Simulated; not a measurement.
# Photoemission of C(111) with F on 50 % of the top atoms and H on the rest

Aim: core-level components, unfolded bands and work function of C(111) with F on 50 % of the top atoms and H on the rest.

Method: DFT, PBE, plane-wave PAW, default files, scalar-relativistic.

This is a report of a sequence of runs, with most program output left out.

### Step 1. The starting structure

The cell holds 32 atoms: 2 F, 6 H and 24 C. Cell: a = 5.044 Å, b = 5.044 Å, c = 21.024 Å, α = 90.0°, β = 90.0°, γ = 60.0°. It derives from C. How the cell was made: terminated face; group: F; share of top atoms: 0.5; rest: H; oxygen in back bonds: 0; lower face: H. Regions: ad, 4 atoms (2 F and 2 H); L1, 4 atoms (4 C); L2, 4 atoms (4 C); L3, 4 atoms (4 C); mid, 4 atoms (4 C); rest, 12 atoms (8 C and 4 H). Vacuum lies along c.

### Step 2. Relaxation

The cut or typed positions aren't at rest, and spectra shift with geometry, so the relaxation comes first. 12 atoms are held to stand for the bulk. A dipole correction cancels the field between unlike faces.

Input file input.yaml:

```yaml
crystal:
  lattice:
    - [5.044499777, 0.0, 0.0]
    - [2.5222498885, 4.3686649563, 0.0]
    - [0.0, 0.0, 21.0236689229]
  atoms:
    - { symbol: F, position: [0.0, 0.0, 0.667041941] }
    - { symbol: F, position: [0.5, 0.0, 0.667041941] }
    - { symbol: H, position: [0.0, 0.5, 0.654674927] }
    - { symbol: H, position: [0.5, 0.5, 0.654674927] }
    - { symbol: C, position: [0.0, 0.0, 0.606158182] }
    - { symbol: C, position: [0.5, 0.0, 0.606158182] }
    - { symbol: C, position: [0.0, 0.5, 0.606158182] }
    - { symbol: C, position: [0.5, 0.5, 0.606158182] }
[... 20 atom lines left out ...]
    - { symbol: H, position: [0.0, 0.0, 0.332958059] }
    - { symbol: H, position: [0.5, 0.0, 0.332958059] }
    - { symbol: H, position: [0.0, 0.5, 0.332958059] }
    - { symbol: H, position: [0.5, 0.5, 0.332958059] }
kpoints:
  mp_grid: { grid: [6, 6, 1] }
scf:
  occupations: { method: fermi_dirac, width: 0.02 }
  n_extra_bands: 23
hamiltonian:
  xc: pbe
  pseudopotentials: { kind: paw }
output:
  forces: true
  write_potential: true
  volumetric_format: []
efield:
  axis: 3
  dipole_correction: true
relax:
  f_tol: 0.03
  max_steps: 70
  constraints: [{ sites: [20, 21, 22, 23, 24, 25, 26, 27, 28, 29, 30, 31] }]
```

Command:

```sh
> dft run input.yaml --threads 4 --pin off --max-ram 11264MiB --backend cpu --events-out ev --progress --plain --runs-dir out
```

Elapsed: 71 s, on 4 threads of Arm Neoverse V1, shared host; peak memory 1.2 GiB.

Step by step:

```
step  energy less that of the first step (eV)  largest force component (eV/Å)
   1                                   0.0000                          5.2278
   2                                  -0.6258                          2.4598
   3                                  -0.7738                          0.6284
   4                                  -0.7034                          1.3182
   5                                  -0.7859                          0.0802
   6                                  -0.7860                          0.0164
```

Relaxation step 4 was tried and not accepted.

The run keeps the 4 symmetry operations that it works with, so distortions that break them were not tested.

The atoms that moved most (Å):

```
atom     dx      dy      dz  length
  F1  0.000   0.001   0.103   0.103
  F2  0.000   0.001   0.103   0.103
  H3  0.000  -0.002   0.075   0.075
  H4  0.000  -0.002   0.075   0.075
  C5  0.000   0.004  -0.020   0.020
  C6  0.000   0.004  -0.020   0.020
 C10  0.000   0.006   0.010   0.012
  C9  0.000   0.006   0.010   0.012
```

This step gave:

| Item | Value |
| --- | --- |
| free energy | -7731.9354 eV |
| Fermi energy | 2.335 eV |
| symmetry operations | 4 |
| gap on the k-mesh | 2.818 eV |
| ionisation potential, upper face | 6.197 eV |
| upper vacuum level less the lowest empty level (Kohn–Sham affinity) | 3.379 eV |
| ionisation potential, lower face | 3.614 eV |

The relaxation ends 25 meV an atom lower, with a largest force component of 0.016 eV/Å on the free atoms.

### Step 3. Bands by layer

The main run: bands along the zone's path, each state's share in the top and middle regions, the DOS and the planar potential. The cell holds 4 small cells, so the bands are unfolded.

Input file input.yaml:

```yaml
crystal:
  lattice:
    - [5.044499777, 0.0, 0.0]
    - [2.5222498885, 4.3686649563, 0.0]
    - [0.0, 0.0, 21.0236689229]
  atoms:
    - { symbol: F, position: [-0.0001043954, 0.0002087909, 0.6719238393] }
    - { symbol: F, position: [0.4998956046, 0.0002087909, 0.6719238393] }
    - { symbol: H, position: [0.0001866401, 0.4996267199, 0.6582426086] }
    - { symbol: H, position: [0.5001866401, 0.4996267199, 0.6582426086] }
    - { symbol: C, position: [-0.0004452662, 0.0008905324, 0.6052029013] }
    - { symbol: C, position: [0.4995547338, 0.0008905324, 0.6052029013] }
    - { symbol: C, position: [0.0002749355, 0.4994501289, 0.6060302683] }
    - { symbol: C, position: [0.5002749355, 0.4994501289, 0.6060302683] }
[... 20 atom lines left out ...]
    - { symbol: H, position: [0.0, 0.0, 0.332958059] }
    - { symbol: H, position: [0.5, 0.0, 0.332958059] }
    - { symbol: H, position: [0.0, 0.5, 0.332958059] }
    - { symbol: H, position: [0.5, 0.5, 0.332958059] }
kpoints:
  mp_grid: { grid: [6, 6, 1] }
scf:
  occupations: { method: fermi_dirac, width: 0.02 }
  n_extra_bands: 23
hamiltonian:
  xc: pbe
  pseudopotentials: { kind: paw }
output:
  forces: true
  write_potential: true
  volumetric_format: []
  dos:
    projected:
      site_lists:
        adsorbate: [0, 1, 2, 3]
        layer_1: [4, 5, 6, 7]
        layer_2: [8, 9, 10, 11]
        layer_3: [12, 13, 14, 15]
        middle: [16, 17, 18, 19]
        other_layers: [20, 21, 22, 23, 24, 25, 26, 27, 28, 29, 30, 31]
    de: 0.05
    e_range: [-30, 12]
    method: { smearing: { sigma: 0.12, scheme: gaussian } }
  eigenstates:
    kpoints:
      - [0.33333333, -0.33333333, 0.0]
      - [0.25, -0.375, 0.0]
      - [0.16666667, -0.41666667, 0.0]
      - [0.08333333, -0.45833333, 0.0]
      - [0.0, 0.5, 0.0]
      - [-0.08333333, 0.45833333, 0.0]
      # [... 29 more points ...]
      - [0.25, 0.5, 0.0]
      - [0.29166667, -0.41666667, 0.0]
    e_range: [-8.0, 6.0]
    unfold:
      supercell_matrix: [[2, 0, 0], [0, 2, 0], [0, 0, 1]]
      layers:
        axis: 3
        edges: [0.142696, 0.438995, 0.439095, 0.56135, 0.56145, 0.862183]
efield:
  axis: 3
  dipole_correction: true
```

The job ended after 1.8 min (4 threads; peak memory 1.8 GiB).

Numbers from this step:

| Property | Result |
| --- | --- |
| Fermi energy | 2.329 eV |
| gap on the k-mesh | 2.819 eV |
| zero of energy | valence-band maximum |
| share of occupied states in no projected shell | 0.0039 of the occupied states in the window |
| upper vacuum level less the lowest empty level (Kohn–Sham affinity) | 3.378 eV |
| ionisation potential, lower face | 3.615 eV |

A(k,E), total over k along the path and E. Zero: valence-band maximum.

Values in eV⁻¹, 12 rows by 16 columns, each cell a mean:
```
0.7 0.8 0.8 1.2 1.5 2.1 3.1 2.7 1.6 1.3 1.0 1.4 1.3 1.2 1.0 0.9
0.0 0.0 0.4 0.4 1.0 1.1 0.7 0.8 1.4 1.0 1.4 1.1 1.3 0.4 0.1 0.0
0.0 0.0 0.0 0.6 0.5 0.4 1.0 0.8 0.2 0.7 0.3 0.0 0.0 0.0 0.0 0.0
0.0 0.0 0.0 0.0 0.4 0.9 0.9 0.9 0.9 0.1 0.0 0.0 0.0 0.0 0.0 0.0
0.0 0.0 0.0 0.0 0.0 0.0 0.1 0.1 0.0 0.0 0.0 0.0 0.0 0.0 0.0 0.0
0.0 0.0 0.0 0.0 0.0 0.0 0.1 0.1 0.0 0.0 0.0 0.0 0.0 0.0 0.0 0.0
0.0 0.0 0.0 0.0 0.0 0.9 1.8 1.5 0.4 0.0 0.0 0.0 0.0 0.0 0.0 0.0
0.0 0.0 0.0 0.4 1.0 2.3 2.3 2.4 1.8 1.0 0.1 0.0 0.0 0.0 0.0 0.0
0.1 0.2 0.8 0.7 1.8 1.6 1.8 1.8 1.8 1.6 1.6 1.2 1.0 0.6 0.2 0.1
0.9 1.2 1.0 1.6 1.6 1.3 0.4 0.5 1.5 1.6 1.3 1.3 1.3 1.4 1.2 0.9
1.8 1.2 1.4 1.9 2.0 1.2 1.0 1.0 1.5 1.8 1.8 1.6 1.4 1.3 1.3 1.8
1.2 1.2 1.7 1.3 0.9 0.3 0.2 0.2 0.4 1.0 0.9 1.2 1.3 1.4 1.4 1.1
```
Columns: k along the path (Å⁻¹) from 0 to 3.93; rows upwards: E (eV) from -6.29 to 6.99.

A(k,E), top over k along the path and E. Zero: valence-band maximum.

Ten even steps from '0' (0.00 eV⁻¹) to '9' (1.22 eV⁻¹), each cell a mean:
```
000200038436664233223334311110
232223342466768653211221221222
000000003551212554432134210000
000000000025654100012210000000
000000000000000000000000000000
000000000000000000000000000000
000000000000000000000000000000
000000000000000000000000000000
000000000000000000000000000000
000000000000000000000000000000
000000000000000000000000000000
000000000004651000000000000000
000000000144124300000000000000
000000002459997332000000000000
000000223594546954410000000000
000022035733344374356543211100
312431555453224534643444653333
464146554422223345534333245343
647975866743334678764433234656
222123345644543452335566643122
443244434000001134344665543223
331346352121111112322222335442
```
Columns: k along the path (Å⁻¹) from 0 to 3.93; rows upwards: E (eV) from -6.29 to 6.99.

A(k,E), middle over k along the path and E. Zero: valence-band maximum.

Ten even steps from '0' (0.00 eV⁻¹) to '9' (1.65 eV⁻¹), each cell a mean:
```
000100014347985100111111111220
111110010121212221111232431111
000000000000000012320135200000
000000000000000000013210000000
000000000000000000000000000000
000000000000000000000000000000
000000000000000000000000000000
000000000000000000000000000000
000000000000000000000000000000
000000000000000000000000000000
000000000000000000000000000000
000000000004751000000000000000
000000000153014300000000000000
000000002421112232000000000000
000000322344963434410000000000
000022013347367320255321000000
000210133351002441112333321000
011001232410001226201122232100
223223533300000224431000022222
332113223211111221334322112133
442243122000000021112443311134
010211121000000002111111222320
```
Columns: k along the path (Å⁻¹) from 0 to 3.93; rows upwards: E (eV) from -6.29 to 6.99.

A(k,E), bottom over k along the path and E. Zero: valence-band maximum.

Ten even steps from '0' (0.00 eV⁻¹) to '9' (1.34 eV⁻¹), each cell a mean:
```
221500413445665321334445323552
011360031023433113313654542000
000036102100000032245123100000
000002900232013300164100000000
000000171001320003610000000000
000000039300000196000000000000
000000000788779920000000000000
000000000001320000000000000000
000000000000000000000000000000
000000000000000000000000000000
000000000000000000000000000000
000000000004651000000000000000
000000000143114300000000000000
000000002448997322000000000000
000000223495557954310000000000
000012024643124354243210000000
000110134430001532543333210000
000000254300000134213444332000
124435844200000135443223233321
753114333333333332224445433368
453365232000000012211222332244
121544320000000002321111236521
```
Columns: k along the path (Å⁻¹) from 0 to 3.93; rows upwards: E (eV) from -6.29 to 6.99.

Peaks of A(k,E) at the labelled points: for each region the eleven nearest the zero at most, each over 6 % of that point's highest, less those above the energy where the solved bands run out; weight and spread sum the levels within three half widths or 0.3 eV, so near peaks share levels. Peaks of the spectral function, the first 40 of 121 rows:

```
point  weight on  E (eV)  A (1/eV)  weight near the peak  rms spread of levels (eV)
    K      total   -5.87     2.211                 0.884                      0.113
    K      total   -5.63     3.737                 0.884                      0.113
    K      total   -5.15     5.491                 2.042                      0.098
    K      total   -5.01     6.417                 2.042                      0.098
    K      total   -4.33     2.013                 0.839                      0.114
    K      total   -4.09     3.422                 0.839                      0.114
    K      total   -3.49     1.776                 0.265                          0
    K      total   -3.13     2.355                 0.369                          0
    K      total   -1.89     0.429                 0.066                          0
    K      total    6.19     3.124                 0.488                          0
    K        top   -5.87     1.319                  0.44                      0.118
    K        top   -5.63     1.591                  0.44                      0.118
    K        top   -5.15     0.784                 0.232                      0.116
    K        top   -4.99     0.455                 0.232                      0.116
    K        top   -4.91     0.598                 0.232                      0.116
    K        top   -4.33     1.166                 0.549                      0.111
    K        top   -4.09     2.348                 0.549                      0.111
    K        top   -3.49      1.57                 0.238                          0
    K        top   -3.13     1.909                   0.3                          0
    K        top   -1.89     0.393                 0.061                          0
    K        top    6.19     1.806                 0.283                          0
    K     middle   -5.87     0.335                 0.289                       0.08
    K     middle   -5.63     1.607                 0.289                       0.08
    K     middle   -5.15     2.505                 0.705                      0.113
    K     middle   -4.99     1.289                 0.705                      0.113
    K     middle   -4.91     1.504                 0.705                      0.113
    K     middle   -4.33     0.618                 0.215                      0.115
    K     middle   -4.11     0.794                 0.215                      0.115
    K     middle   -3.13     0.408                 0.064                          0
    K     middle    6.19     1.102                 0.173                          -
    K     bottom   -5.87     0.556                 0.155                      0.118
    K     bottom   -5.63     0.537                 0.155                      0.118
    K     bottom   -5.15     2.197                 1.105                      0.081
    K     bottom   -5.01      4.68                 1.105                      0.081
    K     bottom   -4.09     0.309                 0.075                      0.118
    Γ      total   -4.41     1.926                 0.287                          0
    Γ      total   -3.49     1.178                 0.322                      0.136
    Γ      total   -3.21     1.024                 0.322                      0.136
    Γ      total   -2.55     1.879                 0.272                          0
    Γ      total   -2.01     9.031                 1.928                      0.031
```

The DOS has structure finer than the step of the table below, so its rows give means over 1 eV, whole bins alone (the curve runs from -27.0 to 7.84 eV). Peaks (eV: height): total -5.2: 13.5, -4.4: 15.3, 7.1: 14.7, 7.6: 16.3; C 2p -6.6: 9.97, -5.8: 10.5, -5.2: 10.1, -4.4: 10.2; F 2p -6.6: 1.97, -4.4: 2.91, -3.9: 3.21, -3.3: 2.63; C 2s -15.6: 4.36, -14.7: 5.91, -13.6: 3.64, -10.1: 3.56; H 1s -4.5: 1.48, 4.8: 1.19, 6.2: 0.969, 7.6: 1.21.

DOS against E, zero at the valence-band maximum; means over each step; values in states/eV/cell:

```
E (eV)   total     C 2p     F 2p    C 2s     H 1s     F 2s
   -26  1.5e-4   1.7e-5        0  1.5e-5        0   1.1e-4
   -25    3.84    0.424   0.0815   0.326  0.00797     2.99
   -24   0.158   0.0153  0.00331  0.0109   2.4e-5    0.128
   -23       0        0        0       0        0        0
   -22       0        0        0       0        0        0
   -21  0.0314  0.00382   2.0e-5  0.0263   7.7e-4   2.8e-4
   -20    1.04    0.218   7.0e-4   0.790   0.0197  0.00846
   -19    1.51    0.463  0.00201   0.988   0.0297   0.0158
   -18    2.58    0.885  0.00578    1.58   0.0612   0.0321
   -17    2.77     1.06  0.00802    1.60   0.0542   0.0271
   -16    4.35     1.60   0.0205    2.55    0.102   0.0490
   -15    4.42     1.67   0.0291    2.55    0.103   0.0442
   -14    3.44     1.35   0.0315    1.92   0.0936   0.0310
   -13    3.16     1.38   0.0452    1.56    0.126   0.0315
   -12    3.91     2.33   0.0680    1.32    0.132   0.0254
   -11    6.00     3.76    0.168    1.72    0.229   0.0633
   -10    4.73     2.84    0.195    1.42    0.201   0.0483
    -9    3.59     2.37    0.251   0.781    0.141   0.0256
    -8    9.74     6.54     1.31    1.13    0.559    0.135
    -7    7.95     5.94    0.910   0.633    0.397   0.0306
    -6    10.1     7.83     1.12   0.667    0.482   0.0106
    -5    11.3     8.46     1.45   0.568    0.774  0.00555
    -4    11.5     7.96     2.38   0.376    0.716  0.00342
    -3    10.3     7.83     1.95   0.222    0.311  0.00158
    -2    6.63     5.44    0.656   0.127    0.380   6.4e-4
    -1    2.41     2.15    0.141  0.0461   0.0608   1.1e-4
     0   0.446    0.432   0.0112  3.9e-4   4.1e-5        0
     1       0        0        0       0        0        0
     2  5.4e-5        0        0       0   1.1e-5        0
     3   0.910    0.114  0.00117  0.0419    0.195   2.5e-4
     4    1.18    0.158   6.7e-4  0.0892    0.277   1.5e-4
     5    4.29     1.27    0.125   0.614    0.481   0.0472
     6    8.87     3.19    0.269    1.42    0.795   0.0758
     7    10.8     4.69    0.142    1.42    0.663   0.0368
```

Sums over each group's atoms; a table of it gives point samples, which can step over narrow peaks. Table of DOS of the group by E, zero at the valence-band maximum; 7 of 14 lines; values in states/eV:

```
E (eV)  other layers: C 2p  layer 2: C 2p  middle: C 2p  adsorbate: F 2p  layer 3: C 2p  layer 1: C 2p  other layers: C 2s
   -22                   0              0             0                0              0              0                   0
   -20              0.0967         0.0491        0.0538           9.2e-4         0.0550         0.0550               0.259
   -18               0.126         0.0565         0.124          0.00323          0.116         0.0726               0.349
   -16               0.587          0.310         0.360           0.0219          0.386          0.263               0.907
   -14               0.218          0.121         0.133           0.0168          0.145         0.0953               0.326
   -12               0.488          0.409         0.274           0.0450          0.282          0.437               0.358
   -10                1.46          0.721         0.708            0.273          0.642          0.641               0.830
    -8                2.16          0.821         0.952             1.44           1.04           1.30               0.376
    -6                2.79           1.23          1.18            0.913           1.28           1.19               0.203
    -4                3.08           1.19          1.47             2.53           1.35           1.27               0.102
    -2                1.67           1.08         0.855            0.563          0.874          0.737              0.0370
     0               0.128         0.0477        0.0860           0.0107         0.0863         0.0738              3.1e-6
     2                   0              0             0                0              0              0                   0
     4               0.206        0.00202        0.0277           4.6e-4         0.0114        0.00299               0.121
     6               0.835          0.367         0.472            0.301          0.562           1.01               0.555
```

Simulated valence spectra by photon energy, shown to 13 eV, since a deeper line would dwarf them at some energies; the 100 % can be that line's tail at the edge; this run's widths, added to any smearing of the DOS itself: Gaussian 0.6 eV, Lorentzian 0.05 eV. Intensity against binding energy, zero at the valence-band maximum; values in % of the maximum within 13 eV:

```
binding energy (eV)  21.2 eV  100 eV  1486.7 eV  5414.7 eV  8047.8 eV
               -1.0    0.227   0.162      0.146      0.110      0.103
               -0.5    0.602   0.292      0.230      0.149      0.133
                0.0     3.69    1.19      0.790      0.377      0.308
                0.5     8.72    3.10       2.38       1.43       1.26
                1.0     17.5    7.49       5.23       2.95       2.56
                1.5     34.9    17.1       11.4       6.37       5.49
                2.0     50.5    30.5       19.3       9.96       8.39
                2.5     71.0    57.0       33.6       16.1       13.2
                3.0     81.7    80.4       46.3       21.6       17.5
                3.5     79.8    89.4       52.5       25.5       20.9
                4.0     92.5    99.4       60.2       30.8       25.9
                4.5     97.3    88.3       61.2       37.0       32.6
                5.0     84.9    65.2       51.5       35.1       31.9
                5.5     74.9    57.4       46.4       32.3       29.5
                6.0     72.1    50.6       48.1       37.7       35.3
                6.5     71.2    56.6       53.6       42.1       39.5
                7.0     53.4    38.8       44.7       39.1       37.4
                7.5     63.6    45.6       63.2       60.1       58.3
                8.0     70.3    63.8       96.7       94.6       92.2
                8.5     49.2    42.9       71.1       71.4       69.8
                9.0     22.5    14.5       36.4       40.2       39.9
                9.5     15.4    9.06       29.2       33.4       33.3
               10.0     29.6    17.4       69.0       81.1       81.0
               10.5     33.3    18.7       78.0       91.8       91.8
               11.0     31.0    17.7       82.7       97.8       97.8
               11.5        -    14.1       70.7       83.8       83.8
               12.0        -    8.90       45.1       53.6       53.6
               12.5        -    7.26       44.9       54.5       54.8
```

[end of part 1 of 3]

[Logs are printed without paths, hosts, clocks, repeated set-up lines and the standing remarks that a program may print on its own settings, such as how far it seeks lower states.]

[Hosts, paths, dates, database ids (printed as entryN), source tags and the programs' standing remarks are cut or masked in the printed files.]

[Maps of the electrostatic potential energy from the program leave out the sawtooth potential of an applied field or a dipole correction, so their vacuum need not be flat; work functions include it.]
